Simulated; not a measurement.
# Photoemission of amorphous Ge, part 2 of 5

Aim: make a small model of amorphous Ge and see how disorder spreads its core levels and valence spectrum.

DFT, PBEsol, plane-wave PAW, default files, scalar-relativistic.

So far. Step 2 (Dynamics at 2200 K): Beyond half the shortest lattice vector, 4.5 Å, g(r) counts periodic images.

### 3. Dynamics at 1210 K

A short run with the thermostat set to 1210 K, starting from rest and too brief to equilibrate, lets it settle further; the cutoff and mesh are cut down, since only a plausible structure is wanted.

input.yaml

```yaml
crystal:
  lattice:
    - [8.9779155195, 0.0, 0.0]
    - [0.0, 8.9779155195, 0.0]
    - [0.0, 0.0, 8.9779155195]
  atoms:
    - { symbol: Ge, position: [0.2456213459, 0.4235463683, 0.8460819174] }
    - { symbol: Ge, position: [0.0280802645, 0.6000421237, 0.7555737807] }
    - { symbol: Ge, position: [0.1605015642, 0.0976900643, 0.253102094] }
    - { symbol: Ge, position: [0.6305808237, 0.4941924918, 0.0612561226] }
    - { symbol: Ge, position: [0.529604522, 0.6041272735, 0.3617711961] }
    - { symbol: Ge, position: [0.6511340797, 1.0391807222, 0.6476939971] }
    - { symbol: Ge, position: [0.7178641191, 0.2989408073, 0.3194714383] }
    - { symbol: Ge, position: [0.4909214755, 0.9279646547, 0.4556235049] }
    - { symbol: Ge, position: [0.7717651586, 0.2283559989, 0.0214478937] }
    - { symbol: Ge, position: [0.1978600643, 0.8447453813, 0.7322184227] }
    - { symbol: Ge, position: [0.7606395573, 0.7882273357, 0.5082312088] }
    - { symbol: Ge, position: [0.5461127713, 0.4850913132, 0.7786433257] }
    - { symbol: Ge, position: [0.7740915097, 0.6544840055, 0.8358897608] }
    - { symbol: Ge, position: [0.4631731627, 0.3107974409, 0.2427244463] }
    - { symbol: Ge, position: [0.5254672316, 0.8295838899, 0.7400851445] }
    - { symbol: Ge, position: [0.1232590128, 0.0691263434, 0.5381665288] }
    - { symbol: Ge, position: [-0.0276014003, 0.3894923952, 0.3715904194] }
    - { symbol: Ge, position: [0.4396993612, 1.0288150957, 0.1558111395] }
    - { symbol: Ge, position: [0.0130641631, 0.3483172703, -0.0183388748] }
    - { symbol: Ge, position: [0.7060679596, 0.2871787164, 0.7750828239] }
    - { symbol: Ge, position: [0.86589697, -0.036904698, 0.0479164708] }
    - { symbol: Ge, position: [0.6037449662, 0.8125391297, 0.058858034] }
    - { symbol: Ge, position: [0.8938991419, 0.8978239186, 0.7283533752] }
    - { symbol: Ge, position: [1.0558079786, 0.3150865551, 0.6809646931] }
    - { symbol: Ge, position: [0.4981075092, 0.2847813045, 0.5309200604] }
    - { symbol: Ge, position: [0.3542202581, 0.1543039541, 0.744052361] }
    - { symbol: Ge, position: [0.7108855606, 1.0385166124, 0.2956674133] }
    - { symbol: Ge, position: [1.1256387933, 1.101277555, 0.8594904382] }
    - { symbol: Ge, position: [0.8259987142, 0.6161294237, 0.3238384652] }
    - { symbol: Ge, position: [0.1847727207, 0.3853641018, 0.1845856021] }
kpoints:
  mp_grid: { grid: [1, 1, 1] }
scf:
  occupations: { method: fermi_dirac, width: 0.1 }
  n_extra_bands: 21
hamiltonian:
  xc: pbesol
  pseudopotentials: { kind: paw }
output:
  forces: true
basis:
  ecutwfc: 320
md:
  timestep: 2.5
  n_steps: 120
  ensemble: nvt_langevin
  temperature: 1210
  seed: 0
```

Started as:

```console
> dft run input.yaml --threads 8 --pin off --max-ram 40960MiB --backend cuda --events-out ev --progress --plain --runs-dir out
```

Numbers of over 12 decimals in the logs are rounded to 6 here.

What it wrote:

```text
[...]
Crystal: 30 atoms, lattice volume = 723.647 Å³
Basis set: ecut = 320 eV, 9435 PW (Γ), exchange–correlation on 108×108×108 points (8 copies of the dense FFT grid, shifted against one another)
Bands: 231, of which v1, the nominal top of the filled ones, is band 210 counted from 1 (209 counted from 0)
Symmetry: 1 space group operations
k-points: 1
[...]
SCF iter   1: F=—  HF=-127592.935344 eV  |F-HF|=—  |Δ(HF+E_count)|=         —  Δρ=7.84e-3  dr2=1.63e0  ethr=1.77e-3  ⟨swp⟩=5.0  Hψ=785  notcnv=0
[...]
SCF iter   2: F=—  HF=-127592.824274 eV  |F-HF|=—  |Δ(HF+E_count)|=   1.11e-1  Δρ=7.11e-3  dr2=1.35e0  ethr=3.89e-4  ⟨swp⟩=3.0  Hψ=521  notcnv=0
[...]
SCF iter  10: F=-127592.505425 eV  HF=-127592.505425 eV  |F-HF|=1.36e-8  |Δ(HF+E_count)|=   2.09e-8  Δρ=1.16e-6  dr2=2.54e-8  ethr=7.14e-12  ⟨swp⟩=4.0  Hψ=718  notcnv=0
SCF 1 converged in 10 iterations: F = -127592.505425 eV  dr2 = 2.54e-8
[...]
md step     0: t =     0.00 fs  T =     0.0 K  F+E_penalty+E_count = -127592.50542464 eV  E_kin = 0.000000 eV  (10 SCF iters)
[...]
SCF 2 converged in 5 iterations: F = -127592.520718 eV  dr2 = 1.86e-8
md step     1: t =     2.50 fs  T =    63.7 K  F+E_penalty+E_count = -127592.52071780 eV  E_kin = 0.247129 eV  (5 SCF iters)
[...]
SCF 3 converged in 6 iterations: F = -127592.570700 eV  dr2 = 2.39e-8
md step     2: t =     5.00 fs  T =   141.8 K  F+E_penalty+E_count = -127592.57070001 eV  E_kin = 0.549822 eV  (6 SCF iters)
[... from here on, the SCF cycles and remarks between the steps are left out ...]
md step     3: t =     7.50 fs  T =   207.8 K  F+E_penalty+E_count = -127592.65554429 eV  E_kin = 0.805618 eV  (7 SCF iters)
md step     8: t =    20.00 fs  T =   592.0 K  F+E_penalty+E_count = -127593.47880880 eV  E_kin = 2.295484 eV  (6 SCF iters)
md step    13: t =    32.50 fs  T =   924.3 K  F+E_penalty+E_count = -127594.44597961 eV  E_kin = 3.584261 eV  (6 SCF iters)
md step    18: t =    45.00 fs  T =  1215.3 K  F+E_penalty+E_count = -127595.02583335 eV  E_kin = 4.712559 eV  (6 SCF iters)
md step    23: t =    57.50 fs  T =  1241.8 K  F+E_penalty+E_count = -127595.52323709 eV  E_kin = 4.815409 eV  (6 SCF iters)
md step    28: t =    70.00 fs  T =  1265.0 K  F+E_penalty+E_count = -127595.74284148 eV  E_kin = 4.905338 eV  (5 SCF iters)
md step    33: t =    82.50 fs  T =  1080.1 K  F+E_penalty+E_count = -127595.62469169 eV  E_kin = 4.188568 eV  (6 SCF iters)
md step    38: t =    95.00 fs  T =  1133.5 K  F+E_penalty+E_count = -127595.38021860 eV  E_kin = 4.395488 eV  (6 SCF iters)
md step    43: t =   107.50 fs  T =  1332.7 K  F+E_penalty+E_count = -127595.44959140 eV  E_kin = 5.167851 eV  (6 SCF iters)
md step    45: t =   112.50 fs  T =  1219.0 K  F+E_penalty+E_count = -127595.51592770 eV  E_kin = 4.727223 eV  (6 SCF iters)
md step    46: t =   115.00 fs  T =  1166.5 K  F+E_penalty+E_count = -127595.53652277 eV  E_kin = 4.523395 eV  (6 SCF iters)
md step    47: t =   117.50 fs  T =  1232.7 K  F+E_penalty+E_count = -127595.54229505 eV  E_kin = 4.780235 eV  (6 SCF iters)
md step    48: t =   120.00 fs  T =  1251.7 K  F+E_penalty+E_count = -127595.54031686 eV  E_kin = 4.853949 eV  (6 SCF iters)
md step    49: t =   122.50 fs  T =  1238.0 K  F+E_penalty+E_count = -127595.53826556 eV  E_kin = 4.800859 eV  (6 SCF iters)
md step    50: t =   125.00 fs  T =  1270.4 K  F+E_penalty+E_count = -127595.53456247 eV  E_kin = 4.926220 eV  (9 SCF iters)
md step    51: t =   127.50 fs  T =  1300.5 K  F+E_penalty+E_count = -127595.53043030 eV  E_kin = 5.043057 eV  (6 SCF iters)
md step    52: t =   130.00 fs  T =  1266.2 K  F+E_penalty+E_count = -127595.53159187 eV  E_kin = 4.910078 eV  (6 SCF iters)
md step    53: t =   132.50 fs  T =  1208.5 K  F+E_penalty+E_count = -127595.53442189 eV  E_kin = 4.686394 eV  (6 SCF iters)
md step    54: t =   135.00 fs  T =  1271.8 K  F+E_penalty+E_count = -127595.53439492 eV  E_kin = 4.931703 eV  (6 SCF iters)
md step    55: t =   137.50 fs  T =  1206.1 K  F+E_penalty+E_count = -127595.53265054 eV  E_kin = 4.677071 eV  (6 SCF iters)
md step    56: t =   140.00 fs  T =  1187.1 K  F+E_penalty+E_count = -127595.52511212 eV  E_kin = 4.603350 eV  (6 SCF iters)
md step    57: t =   142.50 fs  T =  1178.9 K  F+E_penalty+E_count = -127595.50869651 eV  E_kin = 4.571627 eV  (6 SCF iters)
md step    58: t =   145.00 fs  T =  1165.3 K  F+E_penalty+E_count = -127595.48445541 eV  E_kin = 4.518615 eV  (6 SCF iters)
md step    59: t =   147.50 fs  T =  1145.0 K  F+E_penalty+E_count = -127595.45649730 eV  E_kin = 4.439917 eV  (6 SCF iters)
md step    60: t =   150.00 fs  T =  1158.1 K  F+E_penalty+E_count = -127595.43239146 eV  E_kin = 4.490842 eV  (8 SCF iters)
md step    61: t =   152.50 fs  T =  1140.4 K  F+E_penalty+E_count = -127595.41299361 eV  E_kin = 4.422095 eV  (6 SCF iters)
md step    62: t =   155.00 fs  T =  1115.9 K  F+E_penalty+E_count = -127595.39735872 eV  E_kin = 4.327048 eV  (6 SCF iters)
md step    63: t =   157.50 fs  T =  1097.2 K  F+E_penalty+E_count = -127595.38054669 eV  E_kin = 4.254623 eV  (6 SCF iters)
[...]
SCF iter   1: F=—  HF=-127595.355004 eV  |F-HF|=—  |Δ(HF+E_count)|=         —  Δρ=1.41e-4  dr2=1.24e-4  ethr=4.56e-7  ⟨swp⟩=5.0  Hψ=784  notcnv=0  defer=2
[...]
SCF iter   2: F=—  HF=-127595.354319 eV  |F-HF|=—  |Δ(HF+E_count)|=   6.85e-4  Δρ=4.30e-5  dr2=2.93e-5  ethr=2.96e-8  ⟨swp⟩=2.0  Hψ=340  notcnv=0  defer=2
[...]
SCF iter   6: F=-127595.355239 eV  HF=-127595.355239 eV  |F-HF|=1.70e-8  |Δ(HF+E_count)|=   2.38e-8  Δρ=1.01e-6  dr2=2.22e-8  ethr=7.14e-12  ⟨swp⟩=3.0  Hψ=735  notcnv=0
SCF 65 converged in 6 iterations: F = -127595.355239 eV  dr2 = 2.22e-8
md step    64: t =   160.00 fs  T =  1075.2 K  F+E_penalty+E_count = -127595.35523905 eV  E_kin = 4.169247 eV  (6 SCF iters)
[...]
```

Wall time 28 s (1 × NVIDIA GB200 with 8 threads of Arm Neoverse V2, shared host); peak memory 1.1 GiB; 42 s of CPU time.

Rows from the run:

| time (fs) | T (K) | potential (meV/atom) |
| --- | --- | --- |
| 0.0 | 0 | 0.0 |
| 20.0 | 592 | -32.4 |
| 40.0 | 1092 | -76.7 |
| 60.0 | 1150 | -103.0 |
| 80.0 | 1119 | -105.7 |
| 100.0 | 1107 | -96.2 |
| 120.0 | 1252 | -101.2 |
| 140.0 | 1187 | -100.7 |
| 160.0 | 1075 | -95.0 |
| 180.0 | 1015 | -82.7 |
| 200.0 | 907 | -62.2 |
| 220.0 | 817 | -63.4 |
| 240.0 | 1026 | -83.6 |
| 260.0 | 1148 | -97.7 |
| 280.0 | 977 | -91.5 |
| 300.0 | 1021 | -73.5 |

Mean square displacement at the end: Ge 0.40 Å².

Positions (Å) and forces (eV/Å) at 300.0 fs:

```xyz
30
Lattice="8.978 0.000 0.000 0.000 8.978 0.000 0.000 0.000 8.978" Properties=species:S:1:pos:R:3:forces:R:3 pbc="T T T"
Ge    2.579    3.339    6.809   -1.194   -0.351   -0.275
Ge    0.641    5.150    6.842    0.057   -0.324    0.054
Ge    1.682    0.594    2.120    0.054   -1.466    0.068
Ge    6.239    4.933    0.365   -0.221   -1.694    0.157
Ge    4.704    5.766    2.999   -0.180    0.117    0.068
Ge    6.178   10.015    5.570   -0.028   -0.868    1.072
Ge    7.160    2.875    2.523   -1.167    0.086   -0.480
Ge    4.053    8.510    3.250    0.042   -0.263    0.427
Ge    6.772    2.021    0.164    0.640    0.277   -0.123
Ge    1.781    7.425    6.601   -0.632    0.743   -0.622
Ge    6.751    7.364    4.622    0.680   -0.028   -0.668
Ge    4.679    4.605    6.332    0.729    0.128   -0.954
Ge    6.818    6.087    6.740    0.645   -0.674    0.351
Ge    4.178    3.330    1.986   -0.219    0.399    0.113
Ge    4.459    7.314    6.012   -0.160   -0.178    0.395
Ge    1.100    0.484    4.601   -0.057   -0.448    0.176
Ge    0.117    3.941    3.147   -1.736    1.776    2.236
Ge    4.871    9.880    1.445    0.318   -0.265   -0.494
Ge    0.490    3.045   -0.262    0.250    0.196   -0.025
Ge    7.025    3.067    6.746   -2.856    0.462    0.781
Ge    8.369   -0.302    0.440   -0.210    0.762    1.793
Ge    6.145    7.409    0.212   -0.609    1.062    0.444
Ge    7.912    8.392    6.950    0.354    0.037   -1.022
Ge    9.075    2.695    5.759    2.335   -0.214   -0.996
Ge    5.420    3.069    4.329   -0.485    1.052   -0.335
Ge    3.548    1.354    5.364   -0.129    0.026    0.182
Ge    7.158    9.393    3.086    0.186   -0.704   -0.193
Ge   10.072    9.739    7.534    0.358    0.556   -0.435
Ge    7.111    6.101    2.453    1.055   -0.084    0.084
Ge    1.631    2.908    1.995    2.181   -0.115   -1.779
```

From the last frames. Table of pair distribution g(r), Ge–Ge by r; read off at these points:

r (Å), pair distribution g(r), Ge–Ge and a bar:
```
     0.04       0.00 
     0.19       0.00 
     0.34       0.00 
     0.49       0.00 
     0.71       0.00 
     0.86       0.00 
     1.01       0.00 
     1.16       0.00 
     1.31       0.00 
     1.46       0.00 
     1.61       0.00 
     1.76       0.00 
     1.99       0.00 
     2.14       0.23 ##
     2.29       0.45 ####
     2.44       0.83 ########
     2.59       3.06 ##############################
     2.74       2.13 #####################
     2.89       1.79 ##################
     3.11       0.81 ########
     3.26       1.18 ############
     3.41       0.53 #####
     3.56       0.82 ########
     3.71       0.97 ##########
     3.86       0.97 ##########
     4.01       0.85 ########
     4.24       0.81 ########
     4.39       1.32 #############
     4.54       0.77 ########
     4.69       0.60 ######
     4.84       0.95 #########
     4.91       1.25 ############
     4.99       1.17 ############
     5.14       1.36 #############
     5.29       0.92 #########
     5.36       1.42 ##############
     5.51       0.99 ##########
     5.66       0.91 #########
     5.81       0.69 #######
     5.96       1.22 ############
```

Beyond half the shortest lattice vector, 4.5 Å, g(r) counts periodic images.

Numbers from this step:

- free energy: -127594.7091 eV
- energy at zero smearing: -127594.5712 eV
- smearing term TS: 0.2758 eV
- Fermi energy: 7.266 eV
- gap by band count: 0.2395 eV

(Continued in part 3 of 5.)

[Logs are printed without paths, hosts, clocks, repeated set-up lines and the standing remarks that a program may print on its own settings, such as how far it seeks lower states.]

[Hosts, paths, dates, database ids (printed as entryN), source tags and the programs' standing remarks are cut or masked in the printed files.]

[Maps of the electrostatic potential energy from the program leave out the sawtooth potential of an applied field or a dipole correction, so their vacuum need not be flat; work functions include it.]
